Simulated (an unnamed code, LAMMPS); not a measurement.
# Glassy 79P2O5-21K2O (mol %) (117 atoms): cost and accuracy of settings, part 2 of 2

Aim: see how far forces, energy, pressure and gap of glassy 79P2O5-21K2O (mol %) (117 atoms) move when the settings change, and what each change costs. A setting counts as converged where the r.m.s. difference of forces stays under 1 % of the r.m.s. force.

unnamed code; Kohn-Sham DFT, PBE, PAW (set soft_2), plane waves.

The cell: 30 P, 8 K and 79 O. The quench rate of 10 K/ps far exceeds what a furnace or splat quench reaches. The network of bonds at the start is that of the classical potential that made the cell. The Brillouin zone is sampled at Γ only, in a cell whose shortest periodic width is 12 Å.

So far, gap on the k-mesh (eV): step 10 (the reference in detail) 1.68. Also density (g/cm³): step 10 2.53.

## Step 11: Structure statistics

Bonds and neighbours are counted at the geometry of the runs.

Density 2.53 g/cm³, 14.08 Å³ an atom.

g(r), total and by pair (bins of 0.2 Å):

```csv
r (Å),total,O-O,O-P,O-K,P-P,P-K,K-K
1.40,1.36,0.00,3.94,0.00,0.00,0.00,0.00
1.60,3.50,0.00,10.12,0.00,0.00,0.00,0.00
1.80,0.10,0.00,0.27,0.00,0.00,0.00,0.00
2.00,0.00,0.00,0.00,0.00,0.00,0.00,0.00
2.20,0.07,0.16,0.00,0.00,0.00,0.00,0.00
2.40,1.74,3.80,0.00,0.00,0.00,0.00,0.00
2.60,1.24,2.38,0.00,1.66,0.00,0.00,0.00
2.80,0.61,0.62,0.24,2.66,0.00,0.00,0.00
3.00,0.80,0.80,0.28,0.70,3.89,0.00,4.71
3.20,0.72,0.66,0.41,0.81,2.79,0.53,0.00
3.40,0.75,0.78,0.86,0.62,0.00,0.95,1.80
3.60,1.05,0.84,1.44,0.87,0.11,1.48,6.15
3.80,1.42,0.87,2.36,0.79,0.50,2.66,0.00
4.00,1.18,0.73,1.94,0.71,0.55,1.53,2.66
4.20,0.96,0.92,1.10,0.60,0.90,0.77,3.39
4.40,1.02,1.00,1.08,0.80,1.04,1.27,1.02
4.60,1.03,1.09,0.84,1.23,1.36,1.02,0.00
4.80,1.25,1.64,0.68,0.91,2.40,0.48,1.76
5.00,1.06,1.23,0.67,1.66,1.46,0.32,1.60
5.20,0.96,1.05,0.79,0.96,1.25,0.81,2.25
5.40,0.96,1.00,0.96,0.78,1.10,0.75,0.69
5.60,0.96,0.99,1.02,0.86,0.74,0.78,0.00
5.80,0.94,0.86,1.11,0.86,0.57,1.30,0.00
```

Bonds by pair of elements; cutoffs follow the first minimum of g(r), held within bounds set by covalent radii, and pairs that aren't listed don't count as bonded:

```csv
pair A-B,cutoff (Å),bonds,mean length (Å),spread (Å),shortest (Å),B about A,A about B
O-P,2.08,123,1.55,0.053,1.47,1.56,4.1
O-K,3.18,40,2.80,0.155,2.56,0.506,5
```

How many atoms have how many bonded neighbours:

```csv
element,mean,1,2,3,4,5,7
K,5,0,0,1,0,6,1
O,2.06,11,57,7,3,1,0
P,4.1,0,0,0,27,3,0
```

Bond angles, per cent of each kind in bins of 5°:

```csv
angle (°),O-P-O,O-K-O,P-O-P,K-O-P,K-O-K
45–50,0.0,1.2,0.0,0.0,0.0
50–55,0.0,2.4,0.0,0.0,0.0
55–60,0.0,3.6,0.0,0.0,0.0
60–65,0.0,5.9,0.0,0.0,18.2
65–70,0.0,5.9,0.0,0.0,0.0
70–75,0.0,10.7,0.0,0.0,0.0
75–80,0.0,2.4,0.0,0.0,9.1
80–85,0.5,9.5,0.0,0.0,9.1
85–90,4.7,2.4,0.0,7.5,9.1
90–95,2.6,7.1,0.0,10.0,0.0
95–100,3.6,3.6,0.0,2.5,4.5
100–105,13.5,7.1,0.0,7.5,13.6
105–110,37.5,3.6,0.0,7.5,13.6
110–115,22.9,4.8,0.0,7.5,4.5
115–120,8.8,0.0,0.0,15.0,0.0
120–125,2.6,9.5,0.0,2.5,0.0
125–130,1.0,3.6,0.0,15.0,0.0
130–135,0.0,0.0,2.3,2.5,0.0
135–140,0.5,2.4,2.3,5.0,4.5
140–145,0.0,1.2,0.0,0.0,0.0
145–150,0.0,3.6,4.5,5.0,9.1
150–155,0.0,1.2,0.0,2.5,0.0
155–160,0.0,3.6,18.2,2.5,4.5
160–165,0.0,1.2,11.4,5.0,0.0
165–170,0.5,2.4,25.0,2.5,0.0
170–175,1.0,1.2,29.5,0.0,0.0
175–180,0.0,0.0,6.8,0.0,0.0
```

Bond angles (no mean is given where the spread exceeds 20°):

```csv
angle,count,mean (°),spread (°)
O-P-O,192,109,11.1
O-K-O,84,-,-
P-O-P,44,164,9.6
K-O-P,40,-,-
K-O-K,22,-,-
```

Oxygen atoms by the number of network formers (Si, P, Ge, B, Al, As, Ga) bound to them:

```csv
network formers bound to O,O atoms,per cent
0,0,0
1,35,44.3
2,44,55.7
```

Network units: each former by its oxygen neighbours and how many of them bridge to another former:

```csv
former,O neighbours,bridging O,atoms
P,4,2,9
P,4,3,15
P,4,4,3
P,5,4,2
P,5,5,1
```

Bond length by coordination (bonds to H left out):

```csv
element,coordination,atoms,mean bond length (Å)
K,3,1,2.78
K,5,6,2.80
K,7,1,2.82
O,1,11,1.49
O,2,57,1.7
O,3,7,2.37
O,4,3,2.47
O,5,1,2.60
P,4,27,1.54
P,5,3,1.64
```

Rings of the network by King's shortest-path rule, up to 12 atoms, one path for each pair of neighbours; H, halogens, alkali and alkaline-earth atoms are left out, and the last column divides by all other atoms, bonded or not:

```csv
ring size (atoms),rings,per network atom
10,4,0.037
12,3,0.028
```

For some of the pairs, g(r) has its first main peak near 2.5 Å (O-O), 1.5 Å (O-P), 2.7 Å (O-K), 3.1 Å (P-P) and 3.8 Å (P-K). By these cutoffs 75 % of K atoms have 5, 72 % of O atoms have 2 and 90 % of P atoms have 4 bonded neighbours. The O-P-O angle averages 109° with a spread of 11°. 56 % of the oxygens bridge two formers (P) and 44 % are non-bridging. The commonest P unit has 4 oxygens, 3 of them shared with other formers (15 of 30 atoms). Rings of 10 atoms are the most common (57 % of those counted); sizes run from 10 to 12, where the search stops.

Local excerpt of 13 atoms (numbers count through the whole input) about O86, which has 4 bonded neighbours where the commonest count for O is 2; x, y, z are measured from there.

```csv
atom,x,y,z,distance (Å),bonds,intrinsic-atomic-orbital charge (e),Fx,Fy,Fz (eV/Å)
O86,0.00,0.00,0.00,0.00,4,-1.01,0.17,-0.12,-0.48
P19,0.59,-0.11,1.36,1.49,4,2.14,-2.04,-0.79,0.54
O81,1.70,1.01,1.51,2.49,2,-0.87,-0.11,0.70,-0.13
O100,1.53,-1.41,1.39,2.50,2,-0.87,1.11,-2.12,-2.10
O43,-0.21,-0.38,2.59,2.62,4,-1.00,-0.09,0.91,0.15
K36,1.60,0.51,-2.06,2.66,5,0.84,0.55,1.16,-0.14
K31,-2.44,-0.75,0.88,2.70,7,0.82,-0.25,-0.48,0.14
K34,0.51,-2.17,-1.84,2.89,5,0.83,-0.19,-1.33,0.04
O48,-1.00,2.08,1.86,2.96,2,-0.91,-0.80,0.18,0.72
O50,-1.16,-2.99,0.04,3.21,3,-1.06,1.01,0.53,-0.40
K32,-1.86,0.07,-3.25,3.74,5,0.84,-0.35,0.36,-0.18
O110,-0.06,2.71,-2.65,3.79,2,-1.05,-0.37,-0.44,0.52
P2,2.91,1.98,1.46,3.81,4,2.21,2.96,0.98,3.90
```

The column of bonds counts only the pairs O-P within 2.08 Å, O-K within 3.18 Å; other neighbours, such as metal atoms beside each other in a compound, aren't counted, and periodic images can show an atom twice.

## Step 12: Results

- free energy per atom: -682.2226 eV/atom
- pressure: 3.485 GPa
- r.m.s. force component: 1.443 eV/Å
- gap (highest filled to lowest empty level): 1.684 eV
- wall time of the 6 DFT runs: 5.3 min

**Reading.** Tightening the reference moves its forces by 0.001 % with the preset high at the same cutoff, within the tolerance. No finished run tests a higher cutoff or a denser k-mesh on its own, so convergence there is open. Of the other numerical variants, scf.eigensolver.kind = "davidson", scf.mixing.algorithm = "msr1" and scf.mixing.beta = 0.3 (9.0e-4 %) stays within 1 % of the reference. Among the changes of functional, dispersion, potentials or spin set against this reference, functional LDA moves the forces most, by 230 meV/Å r.m.s. (16 %).

Between filled and empty levels lie 1.68 eV (at Γ alone); a semilocal functional tends to put such gaps too low. In a disordered cell it changes from sample to sample, and tail or defect levels can set it. By these cutoffs 75 % of K atoms have 5, 72 % of O atoms have 2 and 90 % of P atoms have 4 bonded neighbours. 56 % of the oxygens bridge two formers (P) and 44 % are non-bridging.

**Limits.** The geometry was minimised with a classical potential after classical dynamics and isn't relaxed at this level: its force components are 1.4 eV/Å r.m.s. The pressure of 3.5 GPa belongs to a cell and atoms that aren't relaxed at this level.

Wall times in the study that this comes from, which may hold more runs than are used here (K8P30O79, 117 atoms), on shared hosts:

| program | run | level | k-mesh | cutoff | hardware | runs | wall time |
| --- | --- | --- | --- | --- | --- | --- | --- |
| unnamed code | SCF and DOS | PBE | 1×1×1 | 420 eV | 4 threads of Arm Neoverse V1 | 3 | 49 to 84 s each |
| unnamed code | SCF and DOS | LDA | 1×1×1 | 420 eV | 4 threads of Arm Neoverse V1 | 1 | 44 s |
| unnamed code | SCF and DOS | PBE+D3(BJ) | 1×1×1 | 420 eV | 4 threads of Arm Neoverse V1 | 1 | 44 s |
| unnamed code | SCF and DOS | PBEsol | 1×1×1 | 420 eV | 4 threads of Arm Neoverse V1 | 1 | 46 s |

[Logs are printed without paths, hosts, clocks, repeated set-up lines and the standing remarks that a program may print on its own settings, such as how far it seeks lower states.]

[Hosts, paths, dates, database ids (printed as entryN), source tags and the programs' standing remarks are cut or masked in the printed files.]
